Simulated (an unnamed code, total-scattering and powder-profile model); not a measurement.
# Cell from a noisy scan: KRuCl3

Simulated profile: kinematic lines, pseudo-Voigt shape with a Gaussian part from the instrument and a Lorentzian part 0.9λ/(D cos θ) + 4ε tan θ from the sample; no absorption or asymmetry.

Set-up: Cu Kα1+Kα2 X-rays, λ = 1.5406 Å (Kα1); 10° to 115° in steps of 0.02°; instrument width H² = U tan²θ + V tan θ + W with U = 0.0216, V = -0.00492, W = 0.00875 deg²; strongest peak 30000 counts, Poisson noise, background 1 % of it at low angle. The phase is pure KRuCl3. The structure is made up (other elements in a known structure type) and was relaxed with DFT (PBE) in that symmetry; it need not be stable. Peaks picked from the smoothed scan:

```
 2θ (°)  height  FWHM (°)
 18.137   100.0     0.109
 25.753    85.8     0.126
 31.670     5.4     0.144
 36.728    72.5     0.154
 41.245    30.3     0.167
 45.390    26.1     0.178
 52.909    37.0     0.123
 53.045    18.7     0.045
 56.396    12.3     0.119
 56.544     6.1     0.056
 59.744     9.6     0.120
 59.906     4.6     0.067
 62.987     0.6     0.132
 66.132    10.0     0.125
 66.317     5.0     0.078
 69.207     4.3     0.129
 69.403     2.2     0.080
 72.218     8.4     0.138
 72.421     4.2     0.086
 78.104     3.8     0.140
 78.338     1.9     0.094
 80.992     4.5     0.149
 81.240     2.4     0.104
 83.864     3.6     0.150
 84.114     1.7     0.124
 89.559     8.7     0.161
 89.842     4.3     0.125
 92.408     2.9     0.162
 92.707     1.4     0.137
 95.257     1.4     0.180
100.992     6.0     0.189
101.342     2.9     0.163
103.912     1.3     0.215
106.850     3.1     0.203
107.247     1.7     0.167
```

Picked widths are read at half the prominence, so those of peaks with close neighbours or at the end of the range are artefacts. Some picked peaks are Kα2 partners.

**Task.** Index the well-separated peaks and refine the cell.

On cubic axes (1/d² = (h² + k² + l²)/a²) the peaks free of neighbours at other d are 18.137° = 100, 25.753° = 110, 31.670° = 111, 36.728° = 200, 41.245° = 210, 45.390° = 211, 52.909° = 220, 56.396° = 221+300, 59.744° = 310, 66.132° = 222, 69.207° = 320, 72.218° = 321, 78.104° = 400, 80.992° = 410+322, 83.864° = 411+330, 89.559° = 420, 92.408° = 421, 95.257° = 332. Least squares on the picked positions gives a = 4.8906 Å, r.m.s. 0.0053° in 2θ. The other picked peaks are weak, overlap or lie at the end of the range, and are left out of the fit. Where Kα1 and Kα2 aren't resolved the maximum lies above the Kα1 position, which biases the cell low.

The simulation used a = 4.8907 Å in Pm-3m, with an ideal sample; 24 lines above 0.2 % of the strongest lie in the range and 35 maxima were picked. The fitted edges miss the true ones by up to 0.0000 Å.

In the true structure no condition holds for general hkl: the lattice is primitive. The space group sets no further condition on zones or rows. Absences alone leave P23, Pm-3, P432, P-43m and Pm-3m; intensities must choose among them.

Run time: 3.3 s on 4 threads of Arm Neoverse V2, shared host (unnamed code, cell relaxation, PBE, KRuCl3, 5 atoms, k-mesh 5×5×5, cutoff 420 eV).

[Logs are printed without paths, hosts, clocks, repeated set-up lines and the standing remarks that a program may print on its own settings, such as how far it seeks lower states.]

[A formula made up here can match a known compound.]
